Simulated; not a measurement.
Computed results, one entry a study.

**Cr in Ru(0001), 2x2: scattering by a point defect**

The cell holds 64 atoms: 63 Ru and 1 Cr. Cell: a = 5.412 Å, b = 5.412 Å, c = 34.255 Å, α = 90.0°, β = 90.0°, γ = 120.0°. It derives from Ru. Regions: lead, 40 atoms (40 Ru); scattering region, 24 atoms (23 Ru and 1 Cr). The structure is stacked along c, and the current runs across the ab planes.

```
method                                                            : plane-wave DFT, PBE, PAW files, collinear spin; relaxation with the lead's layers held; PAW set soft_1 (and 2 further levels or steps)
program                                                           : unnamed code
settings of one run                                               : cutoff 420 eV, 5×5×1 k-mesh, Fermi-Dirac occupations, smearing width 0.1 eV, face Ru(0001), defect Cr, site substitutional, lateral cell 2x2, PAW set soft 1, starting moments on Cr, summing to 2.5 μB
cost                                                              : 3 runs, 35 min in all on 8 threads of Intel Xeon Platinum 8375C at 2.90GHz (Ice Lake), shared host (the runs of this entry)
notes                                                             : The program’s warnings: seeded moment not kept, slots ram shed and symmetry narrowed by constraints. One magnetic start was tried, and the two spins conduct in parallel without mixing.
share of channels that pass, rigid                                : 0.844
area resistance, rigid                                            : 0.102 fΩ m²
resistivity per at.% from the area resistance, times 3/4, rigid   : 1.43 µΩ cm
share of channels that pass, relaxed                              : 0.881
area resistance, relaxed                                          : 0.0801 fΩ m²
resistivity per at.% from the area resistance, times 3/4, relaxed : 1.12 µΩ cm
```

The plane of defects adds 0.080 fΩ m². Scaled to one atomic per cent that is 1.5 µΩ cm as it stands and 1.1 with the factor 3/4 for isotropic scattering on a spherical Fermi surface. These are rough estimates of the dilute value, not bounds. One Cr in each 2x2 cell reflects 12 % of the lead's channels.

[Logs are printed without paths, hosts, clocks, repeated set-up lines and the standing remarks that a program may print on its own settings, such as how far it seeks lower states.]

[Hosts, paths, dates, database ids (printed as entryN), source tags and the programs' standing remarks are cut or masked in the printed files.]
